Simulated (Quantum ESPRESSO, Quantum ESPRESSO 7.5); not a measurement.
# antimonene, 2 layers, AB stacking, stepped through the field along the normal

Wanted: a table for antimonene, 2 layers, AB stacking against the field along the normal, and what can be fitted to it.

Calculated with Quantum ESPRESSO 7.5; plane-wave DFT, PBE, GBRV ultrasoft pseudopotentials (geometry by pw.x at PBE-D3(BJ), GBRV ultrasoft).

## 1. Set-up

The cell holds 4 atoms: 4 Sb. Its edges and angles: a = 4.120 Å, b = 4.120 Å, c = 23.500 Å, α = 90.0°, β = 90.0°, γ = 120.0°. It derives from Sb. Vacuum lies along c.

Set-up: Cell and atoms are relaxed without a field with a D3(BJ) correction and then held. Sawtooth field with dipole correction, 17 Å of vacuum in the starting cell, Fermi-Dirac smearing of 0.002 Ry; bands along a path at each field.

Members -0.05, 0.1, -0.1, 0.2, -0.2, 0.3 and -0.3 took the same steps and show in the table alone.

This sheet is a model structure: its symmetry is held, and its stability is not tested here.

## 2. Relaxing cell and ions of the reference

What the set-up leaves free in this member is relaxed.

File ref.relax.in:

```
&control
  prefix = 'ref.relax'
  outdir = './out'
  pseudo_dir = './pseudo'
  nstep = 80
  forc_conv_thr = 0.0004
  calculation = 'vc-relax'
  etot_conv_thr = 1e-06
/
&system
  ibrav = 0
  nat = 4
  ntyp = 1
  ecutwfc = 50
  ecutrho = 250
  vdw_corr = 'grimme-d3'
  dftd3_version = 4
  occupations = 'smearing'
  smearing = 'fd'
  degauss = 0.004
/
&electrons
  conv_thr = 1e-09
  mixing_beta = 0.4
  electron_maxstep = 120
  mixing_mode = 'plain'
/
&ions
/
&cell
  cell_dofree = '2Dxy'
  press_conv_thr = 0.3
/
ATOMIC_SPECIES
  Sb  121.7600  sb_pbe_v1.4.uspp.F.UPF
CELL_PARAMETERS angstrom
  4.12000000000000 0.00000000000000 0.00000000000000
  -2.06000000000000 3.56802466359189 0.00000000000000
  0.00000000000000 0.00000000000000 23.50000000000000
ATOMIC_POSITIONS crystal
  Sb  0.666666666700 0.333333333300 0.361702127660
  Sb  0.333333333300 0.666666666700 0.431914893617
  Sb  0.000000000000 0.000000000000 0.568085106383
  Sb  0.666666666700 0.333333333300 0.638297872340
K_POINTS automatic
  12 12 1 0 0 0
```

Run with:

```console
> OMP_NUM_THREADS=1 mpirun -n 4 pw.x -nk 4 -in ref.relax.in > ref.relax.out
```

Output:

```text
Program PWSCF v.7.5 starts
[citation notice left out]

     Parallel version (MPI & OpenMP), running on       4 processor cores
     Number of MPI processes:                 4
     Threads/MPI process:                     1

     MPI processes distributed on     1 nodes
[...]
Current dimensions of program PWSCF are:
     Max number of different atomic species (ntypx) = 10
     Max number of k-points (npk) =  40000
     Max angular momentum in pseudopotentials (lmaxx) =  4
     Message from routine setup:
     using ibrav=0 with symmetry is DISCOURAGED, use correct ibrav instead

     K-points division:     npool     =       4
     Subspace diagonalization in iterative solution of the eigenvalue problem:
     a serial algorithm will be used

     G-vector sticks info
     --------------------
     sticks:   dense  smooth     PW     G-vecs:    dense   smooth      PW
     Sum        1039     847    241               155773   111553   17351

     Using Slab Decomposition

     bravais-lattice index     =            0
     lattice parameter (alat)  =       7.7857  a.u.
     unit-cell volume          =    2331.2536 (a.u.)^3
     number of atoms/cell      =            4
     number of atomic types    =            1
     number of electrons       =        60.00
     number of Kohn-Sham states=           36
     kinetic-energy cutoff     =      50.0000  Ry
     charge density cutoff     =     250.0000  Ry
     scf convergence threshold =      1.0E-09
     mixing beta               =       0.4000
     number of iterations used =            8  plain     mixing
     energy convergence thresh.=      1.0E-06
     force convergence thresh. =      4.0E-04
     press convergence thresh. =      3.0E-01
     Exchange-correlation=  SLA  PW   PBX  PBC
                           (   1   4   3   4   0   0   0)
     nstep                     =           80

     celldm(1)=   7.785672  celldm(2)=   0.000000  celldm(3)=   0.000000
     celldm(4)=   0.000000  celldm(5)=   0.000000  celldm(6)=   0.000000

     crystal axes: (cart. coord. in units of alat)
               a(1) = (   1.000000   0.000000   0.000000 )
               a(2) = (  -0.500000   0.866025   0.000000 )
               a(3) = (   0.000000   0.000000   5.703883 )

     reciprocal axes: (cart. coord. in units 2 pi/alat)
               b(1) = (  1.000000  0.577350 -0.000000 )
               b(2) = (  0.000000  1.154701  0.000000 )
               b(3) = (  0.000000 -0.000000  0.175319 )

     PseudoPot. # 1 for Sb read from file:
     ./pseudo/sb_pbe_v1.4.uspp.F.UPF
     Pseudo is Ultrasoft + core correction, Zval = 15.0
     Generated by new atomic code, or converted to UPF format
     Using radial grid of  891 points,  6 beta functions with:
                l(1) =   0
                l(2) =   0
                l(3) =   1
                l(4) =   1
                l(5) =   2
                l(6) =   2
     Q(r) pseudized with  8 coefficients,  rinner =    1.350   1.350   1.350
                                                       1.350   1.350

     atomic species   valence    mass     pseudopotential
     Sb               15.00   121.76000     Sb( 1.00)

     12 Sym. Ops., with inversion, found ( 6 have fractional translation)

   Cartesian axes

     site n.     atom                  positions (alat units)
         1        Sb     tau(   1) = (   0.5000000   0.2886751   2.0631068  )
         2        Sb     tau(   2) = (  -0.0000000   0.5773503   2.4635922  )
         3        Sb     tau(   3) = (   0.0000000   0.0000000   3.2402913  )
         4        Sb     tau(   4) = (   0.5000000   0.2886751   3.6407767  )

     --------------------------------------------
     DFT-D3 Dispersion Correction (3-body terms):
     --------------------------------------------
       Reference C6 values for interpolation:

         atom   Coordination number   C6
         Sb         0.000           985.88
         Sb         0.975           946.94
         Sb         1.952           896.11
         Sb         2.932           834.76

       Values used:

         atom   Coordination number  R0_AB[au]  C6      C8
         Sb         3.116            3.794    835.06  89613.12
         Sb         3.344            3.794    834.81  89586.01
         Sb         3.344            3.794    834.81  89586.01
         Sb         3.116            3.794    835.06  89613.12

         Molecular C6 ( Ry / a.u.^6 ) =     13358.96

     number of k points=    19  Fermi-Dirac smearing, width (Ry)=  0.0040
                       cart. coord. in units 2pi/alat
        k(    1) = (   0.0000000   0.0000000   0.0000000), wk =   0.0138889
        k(    2) = (   0.0000000   0.0962250   0.0000000), wk =   0.0833333
        k(    3) = (   0.0000000   0.1924501   0.0000000), wk =   0.0833333
        k(    4) = (   0.0000000   0.2886751   0.0000000), wk =   0.0833333
        k(    5) = (   0.0000000   0.3849002   0.0000000), wk =   0.0833333
        k(    6) = (   0.0000000   0.4811252   0.0000000), wk =   0.0833333
        k(    7) = (   0.0000000  -0.5773503   0.0000000), wk =   0.0416667
        k(    8) = (   0.0833333   0.1443376   0.0000000), wk =   0.0833333
        k(    9) = (   0.0833333   0.2405626   0.0000000), wk =   0.1666667
        k(   10) = (   0.0833333   0.3367877   0.0000000), wk =   0.1666667
[...]
k(   19) = (   0.3333333   0.5773503   0.0000000), wk =   0.0277778

     Dense  grid:   155773 G-vectors     FFT dimensions: (  45,  45, 225)

     Smooth grid:   111553 G-vectors     FFT dimensions: (  36,  36, 200)

     Estimated max dynamical RAM per process >     279.76 MB

     Estimated total dynamical RAM >    1004.93 MB

     Check: negative core charge=   -0.000004

     Initial potential from superposition of free atoms

     starting charge      55.9999, renormalised to      60.0000

     negative rho (up, down):  3.306E-04 0.000E+00
     Starting wfcs are   36 randomized atomic wfcs

     total cpu time spent up to now is        2.5 secs

     per-process dynamical memory:   150.9 Mb

     Self-consistent Calculation

     iteration #  1     ecut=    50.00 Ry     beta= 0.40
     Davidson diagonalization with overlap
     ethr =  1.00E-02,  avg # of iterations =  6.1

     negative rho (up, down):  5.732E-08 0.000E+00

     total cpu time spent up to now is        6.4 secs

     total energy              =    -739.34481579 Ry
     estimated scf accuracy    <       4.34535608 Ry

     iteration #  2     ecut=    50.00 Ry     beta= 0.40
[...]
Davidson diagonalization with overlap
     ethr =  1.00E-06,  avg # of iterations =  4.0

     negative rho (up, down):  8.737E-05 0.000E+00

     total cpu time spent up to now is       61.9 secs

     total energy              =    -739.87554902 Ry
     estimated scf accuracy    <       0.00024630 Ry

[...]
iteration #  7     ecut=    50.00 Ry     beta= 0.40
[...]
negative rho (up, down):  8.846E-05 0.000E+00

[...]
End of self-consistent calculation

[...]
the Fermi energy is     0.8898 ev

!    total energy              =    -739.87566688 Ry
     estimated scf accuracy    <          9.5E-11 Ry
     smearing contrib. (-TS)   =      -0.00003551 Ry
     internal energy E=F+TS    =    -739.87563137 Ry

     The total energy is F=E-TS. E is the sum of the following terms:
     one-electron contribution =   -2822.91988158 Ry
     hartree contribution      =    1424.67615243 Ry
     xc contribution           =    -176.06899569 Ry
     ewald contribution        =     834.52588254 Ry
     DFT-D3 Dispersion         =      -0.08878907 Ry

     convergence has been achieved in   7 iterations

     negative rho (up, down):  8.846E-05 0.000E+00

     Forces acting on atoms (cartesian axes, Ry/au):

     atom    1 type  1   force =     0.00000000    0.00000000    0.00432265
     atom    2 type  1   force =    -0.00000000   -0.00000000    0.00190190
     atom    3 type  1   force =    -0.00000000   -0.00000000   -0.00190190
     atom    4 type  1   force =     0.00000000    0.00000000   -0.00432265

     Total force =     0.006679     Total SCF correction =     0.000075

     Computing stress (Cartesian axis) and pressure

     negative rho (up, down):  8.846E-05 0.000E+00
          total   stress  (Ry/bohr**3)                   (kbar)     P=       -2.89
  -0.00001363   0.00000000   0.00000000           -2.01        0.00        0.00
   0.00000000  -0.00001363   0.00000000            0.00       -2.01        0.00
   0.00000000   0.00000000  -0.00003165            0.00        0.00       -4.66

     Energy error            =      1.5E-04 Ry
     Gradient error          =      4.3E-03 Ry/Bohr
     Cell gradient error     =      2.0E+00 kbar

     number of scf cycles    =   3
     number of bfgs steps    =   2

     enthalpy           old  =    -739.8755214023 Ry
     enthalpy           new  =    -739.8756668829 Ry

     CASE: enthalpy          _new < enthalpy          _old

     new trust radius        =       0.0139924490 bohr
     new conv_thr            =       0.0000000001 Ry

     new unit-cell volume =   2320.97874 a.u.^3 (   343.93357 Ang^3 )
     density =      2.35147 g/cm^3

CELL_PARAMETERS (angstrom)
   4.110910614   0.000000000   0.000000000
  -2.055455307   3.560153025   0.000000000
   0.000000000   0.000000000  23.500000000

ATOMIC_POSITIONS (crystal)
Sb               0.6666666667        0.3333333333        0.3624182287
Sb               0.3333333333        0.6666666667        0.4319110028
Sb              -0.0000000000       -0.0000000000        0.5680889972
Sb               0.6666666667        0.3333333333        0.6375817713

[...]
NEW-OLD atomic charge density approx. for the potential
     New effective cutoffs (rho, wfc):  250.96   50.22

     Check: negative core charge=   -0.000004

     negative rho (up, down):  9.148E-05 0.000E+00

     total cpu time spent up to now is       80.2 secs

     per-process dynamical memory:   159.2 Mb

[...]
!    total energy              =    -739.87582033 Ry
[...]
Total force =     0.006681     Total SCF correction =     0.000032
[...]
number of bfgs steps    =   3
[...]
new trust radius        =       0.0209886735 bohr
[...]
!    total energy              =    -739.87597261 Ry
[...]
Total force =     0.010276     Total SCF correction =     0.000074
[...]
number of bfgs steps    =   4
[...]
new trust radius        =       0.0215759572 bohr
[...]
!    total energy              =    -739.87613538 Ry
[...]
Total force =     0.012920     Total SCF correction =     0.000094
[...]
number of bfgs steps    =   5
[...]
new trust radius        =       0.0237335529 bohr
[...]
!    total energy              =    -739.87634382 Ry
[...]
!    total energy              =    -739.88469161 Ry
[...]
Total force =     0.027432     Total SCF correction =     0.000108
[...]
number of bfgs steps    =  16
[...]
new trust radius        =       0.1293608382 bohr
[...]
Self-consistent Calculation

     iteration #  1     ecut=    50.00 Ry     beta= 0.40
     Davidson diagonalization with overlap
     ethr =  1.00E-06,  avg # of iterations = 10.3

     negative rho (up, down):  1.547E-04 0.000E+00

     total cpu time spent up to now is      526.3 secs

     total energy              =    -739.84773080 Ry
     estimated scf accuracy    <       0.08191823 Ry

[...]
iteration # 10     ecut=    50.00 Ry     beta= 0.40
[...]
negative rho (up, down):  5.226E-05 0.000E+00

[...]
End of self-consistent calculation

          k = 0.0000 0.0000 0.0000 ( 13893 PWs)   bands (ev):

   -28.7001 -28.7001 -28.6624 -28.6624 -28.6338 -28.6338 -28.6215 -28.6215
   -28.6179 -28.5992 -28.4466 -28.4466 -28.4453 -28.4453 -28.4124 -28.4118
   -28.3937 -28.3937 -28.3835 -28.3835 -11.6630 -10.8623  -7.3789  -5.3162
    -1.0455  -0.5563  -0.5563  -0.2285  -0.2285   0.4673   1.0546   1.8706
     1.8706   2.8099   3.0232   3.0232

          k = 0.0000 0.0942 0.0000 ( 13907 PWs)   bands (ev):

   -28.6997 -28.6971 -28.6620 -28.6606 -28.6333 -28.6326 -28.6216 -28.6207
   -28.6168 -28.5989 -28.4473 -28.4472 -28.4456 -28.4455 -28.4126 -28.4121
   -28.3962 -28.3940 -28.3866 -28.3838 -11.5911 -10.7943  -7.3512  -5.3906
    -1.3187  -1.0916  -0.7927  -0.7204  -0.2880   0.7914   1.3297   1.9325
     2.0121   2.7725   3.1777   3.3659

          k = 0.0000 0.1885 0.0000 ( 13901 PWs)   bands (ev):

   -28.6985 -28.6884 -28.6609 -28.6558 -28.6321 -28.6292 -28.6211 -28.6184
   -28.6138 -28.5982 -28.4492 -28.4487 -28.4468 -28.4466 -28.4132 -28.4131
   -28.4029 -28.3948 -28.3947 -28.3845 -11.3772 -10.5937  -7.2915  -5.6532
    -2.3589  -1.7050  -1.2283  -0.8219  -0.5337   0.1643   1.6072   2.2773
     2.2910   3.0185   3.5376   3.8154

          k = 0.0000 0.2827 0.0000 ( 13893 PWs)   bands (ev):

   -28.6970 -28.6756 -28.6594 -28.6498 -28.6302 -28.6247 -28.6196 -28.6151
   -28.6095 -28.5968 -28.4523 -28.4505 -28.4498 -28.4485 -28.4163 -28.4156
   -28.4099 -28.4051 -28.3957 -28.3854 -11.0268 -10.2727  -7.2877  -6.1431
    -3.2839  -2.0930  -1.6504  -1.0789  -0.8519  -0.3386   1.3293   2.4032
     2.4239   3.1283   3.9391   4.2243

          k = 0.0000 0.3770 0.0000 ( 13955 PWs)   bands (ev):

   -28.6954 -28.6613 -28.6579 -28.6447 -28.6279 -28.6201 -28.6174 -28.6117
   -28.6043 -28.5951 -28.4569 -28.4552 -28.4521 -28.4507 -28.4240 -28.4224
   -28.4119 -28.4107 -28.3968 -28.3863 -10.5541  -9.8649  -7.5172  -6.7366
    -3.8653  -2.1566  -1.9820  -1.7625  -1.1293  -0.4210   1.0120   2.3172
     2.4279   2.9124   4.1275   4.2370

          k = 0.0000 0.4712 0.0000 ( 13940 PWs)   bands (ev):

   -28.6942 -28.6567 -28.6510 -28.6390 -28.6274 -28.6168 -28.6149 -28.6091
   -28.6003 -28.5927 -28.4620 -28.4618 -28.4534 -28.4525 -28.4297 -28.4290
   -28.4124 -28.4123 -28.3976 -28.3869  -9.9975  -9.4820  -8.0061  -7.2525
    -4.0199  -2.4131  -2.1904  -2.0153  -1.3112  -0.5831   1.0274   1.9300
     2.3849   2.7833   4.1274   4.3821

[...]
k = 0.1632 0.4712 0.0000 ( 13888 PWs)
[key lines of the parts left out:]
total energy              =    -739.88571417 Ry
the Fermi energy is     0.9440 ev
convergence has been achieved in   8 iterations
```

Elapsed: 12 min, on 4 MPI ranks of Intel Xeon 6975P-C (Granite Rapids), shared host; peak memory 1.2 GiB; 48 min of CPU time.

The steps of the relaxation (22 of 23):

```
step  energy less that of the first step (eV)  largest force (eV/Å)  volume (Å³)
   1                                   0.0000                0.2180       345.46
   2                                  -0.0025                0.1621       345.08
   3                                  -0.0044                0.1111       344.64
   4                                  -0.0065                0.1126       343.93
   5                                  -0.0086                0.1847       342.82
   6                                  -0.0108                0.2243       341.66
   7                                  -0.0136                0.2373       340.48
   8                                  -0.0177                0.2274       339.06
   9                                  -0.0229                0.1848       337.34
  10                                  -0.0286                0.0944       335.39
  11                                  -0.0329                0.1229       334.47
  13                                  -0.0477                0.3189       335.72
  14                                  -0.0620                0.4174       337.69
  15                                  -0.0803                0.5040       341.78
  16                                  -0.1029                0.5045       348.71
  17                                  -0.1272                0.3777       356.41
  18                                  -0.1411                0.1963       360.11
  19                                  -0.1463                0.0347       358.59
  20                                  -0.1474                0.0081       357.11
  21                                  -0.1474                0.0005       356.79
  22                                  -0.1474                0.0001       356.77
  23                                  -0.1516                0.0008       356.77
```

```csv
cell as run,before,after,change
a (Å),4.120,4.187,+1.6 %
b (Å),4.120,4.187,+1.6 %
```

The atoms that moved most (Å, along periodic axes as changes of fractional coordinates times the final cell, across vacuum about the mean position):

```csv
atom,dx,dy,dz,length
Sb1,0.000,0.000,0.501,0.501
Sb4,0.000,0.000,-0.501,0.501
Sb3,0.000,0.000,-0.439,0.439
Sb2,0.000,0.000,0.439,0.439
```

 The last row is no step: it is a fresh SCF in the final cell with a new plane-wave basis, -4 meV from the row before.

Numbers from this step:

| Item | Value |
| --- | --- |
| free energy | -10066.6684 eV |
| energy at zero smearing | -10066.6655 eV |
| Fermi energy | 0.9443 eV |

(Part 1 of 4 ends here.)

[Logs are printed without paths, hosts, clocks, repeated set-up lines and the standing remarks that a program may print on its own settings, such as how far it seeks lower states.]

[Hosts, paths, dates, database ids (printed as entryN), source tags and the programs' standing remarks are cut or masked in the printed files.]

[Maps of the electrostatic potential energy from the unnamed code leave out the sawtooth potential of an applied field or a dipole correction, so their vacuum need not be flat; planar profiles and work functions include it.]
